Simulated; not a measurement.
# Lattice dynamics of AlP (model cell, started as CsCl type)

Aim: the phonons of AlP (model cell, started as CsCl type) at a cell relaxed beforehand at this level. After the zone centre comes a 4×4×4 q mesh on a 12×12×12 k mesh.

Main program and level: unnamed code; DFT PBE, scalar-relativistic, plane waves, PAW.

The structure was built from a prototype and need not be the compound's stable phase.

**1. Starting point**

The structure is cubic, space group Pm-3m (No. 221). The conventional cell has a = 3.121 Å, b = 3.121 Å, c = 3.121 Å, α = 90.00°, β = 90.00°, γ = 90.00°. Al has 8 P at 2.70 Å nearest. Nearest to P lie 8 Al at 2.70 Å. Farther neighbours are not listed.

**2. Linear response at the zone centre**

The cell comes from relaxations at this level that are not shown. The zone centre comes first: it holds the modes that light can see, as far as symmetry allows. No field response is asked, since the mesh shows no gap.

input.yaml

```yaml
crystal:
  lattice:
    - [3.1209647278, 0.0, 0.0]
    - [0.0, 3.1209647278, 0.0]
    - [0.0, 0.0, 3.1209647278]
  atoms:
    - { symbol: Al, position: [0.0, 0.0, 0.0] }
    - { symbol: P, position: [0.5, 0.5, 0.5] }
kpoints:
  mp_grid: { grid: [12, 12, 12] }
hamiltonian:
  xc: pbe
scf:
  occupations: { method: methfessel_paxton, width: 0.15 }
output:
  eigenvalues: true
phonons:
  method: dfpt
```

The run is started by

```sh
$ dft run input.yaml --threads 4 --pin off --max-ram 7168MiB --backend cpu --events-out ev --progress --plain --runs-dir out
```

Numbers of over 12 decimals in the logs are rounded to 6 here.

The program printed:

```text
Engine: dft, aarch64-unknown-linux-gnu
Pseudopotentials: kind: paw
Pseudopotential: Al, paw, valence charge 3, recommended cutoff 420 eV (normal), Al.paw
Pseudopotential: P, paw, valence charge 5, recommended cutoff 420 eV (normal), P.paw
Functional definition: PBE
  parameter kappa = 0.804
  parameter beta = 0.066725
  exchange = pbe_x(kappa = kappa, mu = beta*pi^2/3)
  correlation = pbe_c(beta = beta)
Crystal: 2 atoms, lattice volume = 30.400 Å³
Basis set: ecut = 420 eV, 619 PW (Γ), exchange–correlation on 48×48×48 points (8 copies of the dense FFT grid, shifted against one another)
Bands: 8, of which v1, the nominal top of the filled ones, is band 4 counted from 1 (3 counted from 0)
Symmetry: 48 space group operations
k-points: 196 of 1728 (irreducible under 8 space group operations, time reversal used)
Non-local potential: Al, projectors of the file, l = 0: 2, l = 1: 2, l = 2: 1
Non-local potential: P, projectors of the file, l = 0: 2, l = 1: 2, l = 2: 2
PAW form: soft (Blöchl's): semilocal exchange-correlation on the pseudo side does not see the compensation charge
PAW one-centre angular grid: Al, 110 points (default); XC on 64 Gauss nodes
PAW one-centre angular grid: P, 110 points (default); XC on 64 Gauss nodes
Initial density: superposition of atomic densities (neutral atoms: chi_scale 0, normalization atom), corrected by the library's trained network
Initial wavefunctions: pseudopotential atomic-orbital guess
Functional: x = pbe(κ = 0.804, μ = 0.219515), c = pbe(β = 0.066725)
SCF iter   1: F=—  HF=-1292.949495 eV  |F-HF|=—  |Δ(HF+E_count)|=         —  Δρ=2.94e-3  dr2=4.98e-3  ethr=1.77e-3  ⟨swp⟩=5.2  Hψ=12480  notcnv=0
preconditioner: auto → none  [metal: Δε(μ)=0.016 eV  Ē_g=10.137 eV  σ=0.150 eV  W_gap=0.09  n_scr=6 (ndim 8)  ℏωp=19.0 eV  f_vac=0.000  D(μ)=1.26/eV (n_scr^D=6)  sad-step TF]
SCF iter   2: F=—  HF=-1292.948153 eV  |F-HF|=—  |Δ(HF+E_count)|=   1.34e-3  S|Δr|=    0.00e0  Δρ=1.48e-3  dr2=1.26e-3  ethr=6.23e-5  ⟨swp⟩=1.0  Hψ=3153  notcnv=0
SCF iter   3: F=—  HF=-1292.947803 eV  |F-HF|=—  |Δ(HF+E_count)|=   3.50e-4  S|Δr|=    0.00e0  Δρ=1.85e-4  dr2=1.06e-5  ethr=1.58e-5  ⟨swp⟩=2.2  Hψ=2219  notcnv=0
SCF iter   4: F=—  HF=-1292.947797 eV  |F-HF|=—  |Δ(HF+E_count)|=   6.06e-6  S|Δr|=    0.00e0  Δρ=4.10e-5  dr2=9.44e-7  ethr=1.32e-7  ⟨swp⟩=2.0  Hψ=2303  notcnv=0
SCF iter   5: F=—  HF=-1292.947797 eV  |F-HF|=—  |Δ(HF+E_count)|=   3.92e-7  S|Δr|=    0.00e0  Δρ=4.97e-6  dr2=1.16e-8  ethr=1.18e-8  ⟨swp⟩=2.2  Hψ=2259  notcnv=0
SCF iter   6: F=—  HF=-1292.947797 eV  |F-HF|=—  |Δ(HF+E_count)|=   1.97e-9  S|Δr|=    0.00e0  Δρ=7.09e-7  dr2=2.51e-10  ethr=1.45e-10  ⟨swp⟩=2.1  Hψ=2246  notcnv=0
SCF iter   7: F=-1292.947797 eV  HF=-1292.947797 eV  |F-HF|=1.14e-12  |Δ(HF+E_count)|=  5.62e-11  S|Δr|=    0.00e0  Δρ=5.00e-8  dr2=1.45e-12  ethr=1.00e-12  ⟨swp⟩=7.1  Hψ=8529  notcnv=0
SCF 1 converged in 7 iterations: F = -1292.947797 eV  dr2 = 1.45e-12
  greatest PAW one-centre occupation: 0.820 electrons in one spin orbital (limit 2), on the P atom at site 1 (counted from 0), in its partial waves of l = 0
DFPT response loops at Γ: preconditioner auto → Kerker (q_TF=auto, 2.184 Å⁻¹) (partly filled bands, converged f_vac=0.000); β = 1.00, the filter's whole step (`scf.mixing.beta` (0.50) is not read by the response loops under this deck's `scf.mixing.preconditioner`; to damp them name `kerker` or `kerker_dos`, under which they read `scf.mixing.beta`, and type it under 1.00, their step now; both keys bind the ground state too); Broyden in place of MSR1
SCF converged after 7 iterations
Stability not checked: this state was not tested for a lower state beside it, because cold or Methfessel-Paxton smearing, or corrected tetrahedra, fill the levels in a way that the test cannot read (fill_not_monotonic; see scf.lower_state_search)
Free energy (F): -1292.947797 eV
Harris-Foulkes:  -1292.947797 eV  (|F-HF|=1.14e-12)
Internal energy: -1292.946774 eV  (E = F + TS)
E sigma→0 (E₀):  -1292.947541 eV
Entropy (-TS):   -0.001023 eV (-0.511 meV/atom)
Fermi energy:    9.535147 eV
--- Per-component energies (eV) ---
  E_band       = 31.835490
  E_kinetic    = 93.640889
  E_local      = -24.239133  (includes V_loc(G=0)·N_el)
  E_nonlocal   = 43.697573
  E_hartree    = 10.082048
  E_xc         = -101.692439
  E_vxc        = -90.472730  (∫ρ·V_xc dr)
  E_paw        = -1036.391165  (= ΣΔE_a)
  E_vpaw       = -10.955212  (= ΣTr[D̂ρ^β])
  E_aug_tail   = 0.000001  (compensation charges beyond the density's cutoff)
  E_ewald      = -278.044548
  E_smearing   = -0.001023  (= −TS)
  E_closure    = -0.000000  (closes the sum)
  Σ components = -1292.947797   (vs F -1292.947797, Δ=0.00e0)
--- Band table (eV; the first three rows and the last of 196) ---
  k-point 0: bands = ["-4.6369", "8.7163", "8.7163", "8.7163", "10.5087", "12.3981", "12.3981", "21.3335"]
  k-point 1: bands = ["-4.5425", "7.5373", "8.7925", "8.7925", "10.9712", "12.5020", "13.3498", "20.2089"]
  k-point 2: bands = ["-4.2624", "5.7350", "9.0161", "9.0161", "11.4025", "12.8135", "15.3613", "18.6921"]
  k-point 195: bands = ["1.7856", "5.7034", "5.7034", "5.7034", "8.5530", "8.5530", "8.5530", "10.6227"]
--- Phonons (Γ-DFPT): 2 representative perturbations + reference, on 196 of 1728 k-points (Σ response iterations 6) ---
  k mesh reduced under 8 symmetry operations, with k and −k counted as one. Each operation leaves every solved perturbation unchanged. A smaller set is not used because it would not reduce the number of displacements times k-points to solve
  ASR residual: 2.059e-5 → 0.000e0 eV/Å²; symmetrization residual: 3.661e-7 eV/Å²
  ASR residual per site (eV/Å²): 1.68e-6 2.06e-5
  Γ frequencies (cm⁻¹): 0.00 0.00 0.00 151.81 151.81 151.81
  non-analytic LO–TO correction: not included (Born effective charges unavailable; polar crystals: no LO–TO splitting at Γ)
```

It took 3 s on 4 threads of Arm Neoverse V2, shared host; peak memory 0.43 GiB; 10 s of CPU time.

The column dr2 measures how far the density is from self-consistency, as an energy; F and HF (Harris–Foulkes) agree once it is small.

Numbers from this step:

```yaml
volume_per_atom: 15.20 Å³
gap_on_the_k_mesh: 0 eV
sum_rule_residual_before_enforcement: 2.06e-5 eV/Å²
point_group: m-3m
highest_optical_mode_at_the_zone_centre_no_lo_to_term: 151.8 cm⁻¹
lowest_optical_zone_centre_mode: 151.8 cm⁻¹
```

Patterns of degenerate modes are one choice out of their space. Modes at Γ, with each element's share of the kinetic energy:

| mode | frequency (cm⁻¹) | symmetry | Al % | P % |
| --- | --- | --- | --- | --- |
| 1 | 0.0 | acoustic | 47 | 53 |
| 2 | 0.0 | acoustic | 47 | 53 |
| 3 | 0.0 | acoustic | 47 | 53 |
| 4 | 151.8 | T1u | 53 | 47 |
| 5 | 151.8 | T1u | 53 | 47 |
| 6 | 151.8 | T1u | 53 | 47 |

Displacements in mode 6 (151.8 cm⁻¹), the largest set to 1:
```
Al1  0.00  1.00  0.00
P2   0.00 -0.87  0.00
```

Before it was imposed, the acoustic sum rule was missed by 2.1e-5 eV/Å². Small misses are needed for a sound result but don't prove that mesh and cutoff are converged. The lowest optical mode is real, 152 cm⁻¹.

**3. The dispersion**

Stability and thermal properties need the whole zone. Linear response on a 4×4×4 q mesh gives force constants as far as a supercell of that size would.

input.yaml, as its differences from that of step 2:

```diff
@@ -18 +18,8 @@
   method: dfpt
+  qmesh: [4, 4, 4]
+  temperatures: { t_max: 1000, t_step: 50 }
+  qpath:
+    path:
+      - [[0.0, 0.0, 0.0], [0.0, 0.5, 0.0], [0.5, 0.5, 0.0], [0.0, 0.0, 0.0], [0.5, 0.5, 0.5], [0.0, 0.5, 0.0]]
+      - [[0.5, 0.5, 0.5], [0.5, 0.5, 0.0]]
+    npoints: 10
```

The program printed:

```text
[...]
Crystal: 2 atoms, lattice volume = 30.400 Å³
Basis set: ecut = 420 eV, 619 PW (Γ), exchange–correlation on 48×48×48 points (8 copies of the dense FFT grid, shifted against one another)
Bands: 8, of which v1, the nominal top of the filled ones, is band 4 counted from 1 (3 counted from 0)
Symmetry: 48 space group operations
k-points: 84 of 1728
[...]
SCF iter   1: F=—  HF=-1292.949522 eV  |F-HF|=—  |Δ(HF+E_count)|=         —  Δρ=2.95e-3  dr2=4.98e-3  ethr=1.77e-3  ⟨swp⟩=5.2  Hψ=5371  notcnv=0
[...]
SCF iter   7: F=-1292.947797 eV  HF=-1292.947797 eV  |F-HF|=1.36e-12  |Δ(HF+E_count)|=  6.03e-11  S|Δr|=    0.00e0  Δρ=5.15e-8  dr2=1.53e-12  ethr=1.00e-12  ⟨swp⟩=7.0  Hψ=3658  notcnv=0
SCF 1 converged in 7 iterations: F = -1292.947797 eV  dr2 = 1.53e-12
[...]
iter 1 solved again at ethr=1.13e-7 eV; its pass at ethr=3.10e-3 eV (dr2=9.03e-6 eV) is discarded
SCF iter   1: F=—  HF=-1292.947797 eV  |F-HF|=—  |Δ(HF+E_count)|=         —  Δρ=1.04e-7  dr2=3.01e-12  ethr=1.13e-7  ⟨swp⟩=3.2  Hψ=7400  notcnv=0
eigensolver tolerance schedule: the retry pair's looser diagonalisation over-reported the residual by 3001074.71 of it (diagonalisation noise at an unbounded share of the residual, at the tolerance the schedule requests for it); recorded, not acted on — ethr = c·dr2/N_el stays at c = 1.0e-1
[...]
SCF iter   2: F=—  HF=-1292.947797 eV  |F-HF|=—  |Δ(HF+E_count)|=   7.19e-7  S|Δr|=    0.00e0  Δρ=7.89e-8  dr2=2.60e-12  ethr=1.00e-12  ⟨swp⟩=6.2  Hψ=3352  notcnv=0
SCF iter   3: F=-1292.947797 eV  HF=-1292.947797 eV  |F-HF|=4.55e-13  |Δ(HF+E_count)|=  9.09e-13  S|Δr|=    0.00e0  Δρ=5.16e-8  dr2=9.22e-13  ethr=1.00e-12  ⟨swp⟩=1.0  Hψ=1695  notcnv=0
SCF 2 converged in 3 iterations: F = -1292.947797 eV  dr2 = 9.22e-13
phonons: the bands overlap, so this run is a metal and interpolates without the dipole-dipole term. If the crystal is really an insulator or semiconductor, its LO-TO splitting is missing
NSCF: frozen V_eff on 84 k-points
[...]
DFPT response loops at q = (0, 0, 0) (fractional): preconditioner auto → Kerker (q_TF=auto, 2.184 Å⁻¹) (partly filled bands, converged f_vac=0.000); β = 1.00, the filter's whole step (`scf.mixing.beta` (0.50) is not read by the response loops under this deck's `scf.mixing.preconditioner`; to damp them name `kerker` or `kerker_dos`, under which they read `scf.mixing.beta`, and type it under 1.00, their step now; both keys bind the ground state too); Broyden in place of MSR1
[...]
SCF converged after 7 iterations
[...]
Free energy (F): -1292.947797 eV
[...]
Internal energy: -1292.946774 eV  (E = F + TS)
E sigma→0 (E₀):  -1292.947541 eV
Entropy (-TS):   -0.001023 eV (-0.511 meV/atom)
Fermi energy:    9.535147 eV
[...]
--- Band table (eV; the first three rows and the last of 84) ---
[...]
--- Phonons (Γ-DFPT): 2 representative perturbations + reference (Σ response iterations 6) ---
  ASR residual: 1.880e-5 → 0.000e0 eV/Å²; symmetrization residual: 6.843e-7 eV/Å²
  ASR residual per site (eV/Å²): 1.76e-6 1.88e-5
  Γ frequencies (cm⁻¹): 0.00 0.00 0.00 151.81 151.81 151.81
--- Phonons (arbitrary-q DFPT): 10 irreducible q on the 4×4×4 mesh ---
  q = [0.0000, 0.0000, 0.0000] (star 1, of the zone-centre solve; hermiticity 1.12e-6, symmetrization 2.56e-14): -0.00 0.00 0.00 151.81 151.81 151.81
  q = [0.0000, 0.0000, 0.2500] (star 6, 4 solved perturbations in 1848 linear systems a pass and spin channel, the states on 588 of 1728 k-point pairs; hermiticity 4.11e-7, symmetrization 4.44e-14): -48.50 -48.50 110.77 127.61 127.61 164.88
[...]
q = [0.0000, 0.2500, -0.5000] (star 12, 6 solved perturbations on 588 of 1728 k-point pairs; hermiticity 2.69e-8, symmetrization 2.59e-15): -230.52 -104.91 91.90 117.59 186.25 201.15
[...]
sum rule: each row above includes the acoustic sum rule's correction from the zone centre's row sums; it moved no ω² by more than (0.41 cm⁻¹)²
  mesh force constants: q→R imaginary residual 2.68e-18; ASR residual 1.880e-5 → 0.000e0 eV/Å²; symmetrization residual 1.776e-15 eV/Å²
  interpolated dispersion: 62 rows × 6 modes
  density of states and harmonic sums: on the 20×20×20 q-mesh, interpolated from the force constants of a 4×4×4 supercell (no non-analytic term)
  largest difference from the sums on the solved wave vectors: F 6.78e-2 eV, S 9.27e-5 and C_V 2.49e-5 eV/K
  zero-point energy: 0.039477 eV/cell   skipped modes (ω ≤ 0): 401, of them read as no rigid motion or as one in doubt: 398 (1.492e0 modes/cell left out, lowest -267.64 cm⁻¹)   left out of the sums: 2.49e-1 of the cell's modes: C_V's classical limit lies that fraction below 3 k_B per atom; for a crystal, a wire or a layer, F and S can be off by more, and a phonons.interpolated_qmesh denser along its periods is the remedy for the sampling
```

It took 71 s on 4 threads; peak memory 0.89 GiB.

This step gave:

```yaml
sum_rule_residual_before_enforcement: 1.88e-5 eV/Å²
lowest_frequency_on_the_path: -267.6 cm⁻¹
highest_frequency_on_the_path_or_at_a_solved_wavevector: 226.6 cm⁻¹
lowest_mode_on_the_q_mesh_acoustic_modes_at_gamma_apart: -267.6 cm⁻¹
```

Frequencies (cm⁻¹) solved at each irreducible wavevector; negative means imaginary. Frequencies by wavevector, by row:

| q in reciprocal lattice units | star | mode 1 | mode 2 | mode 3 | mode 4 | mode 5 | mode 6 |
| --- | --- | --- | --- | --- | --- | --- | --- |
| 0 0 0 | 1 | 0 | 0 | 0 | 151.8 | 151.8 | 151.8 |
| 0 0 0.25 | 6 | -48.5 | -48.5 | 110.8 | 127.6 | 127.6 | 164.9 |
| 0 0 -0.5 | 3 | -136.2 | -136.2 | 124.2 | 124.2 | 176.3 | 206.8 |
| 0 0.25 0.25 | 12 | -73.1 | 48.7 | 85.2 | 109.8 | 178.2 | 188.8 |
| 0 0.25 -0.5 | 12 | -230.5 | -104.9 | 91.9 | 117.6 | 186.2 | 201.2 |
| 0 -0.5 -0.5 | 3 | -267.6 | 65.6 | 120.1 | 120.1 | 220.7 | 220.7 |
| 0.25 0.25 0.25 | 8 | -220.8 | -75.5 | -75.5 | 154.6 | 154.6 | 165.4 |
| 0.25 0.25 -0.5 | 12 | -130.4 | -52.5 | 109 | 170.4 | 184.9 | 215.2 |
| 0.25 -0.5 -0.5 | 6 | -158.8 | 96.2 | 96.2 | 149 | 189.5 | 189.5 |
| -0.5 -0.5 -0.5 | 1 | 222.1 | 222.1 | 222.1 | 226.6 | 226.6 | 226.6 |

(Part 1 of 2 ends here.)

[Logs are printed without paths, hosts, clocks, repeated set-up lines and the standing remarks that a program may print on its own settings, such as how far it seeks lower states.]

[Hosts, paths, dates, database ids (printed as entryN), source tags and the programs' standing remarks are cut or masked in the printed files.]
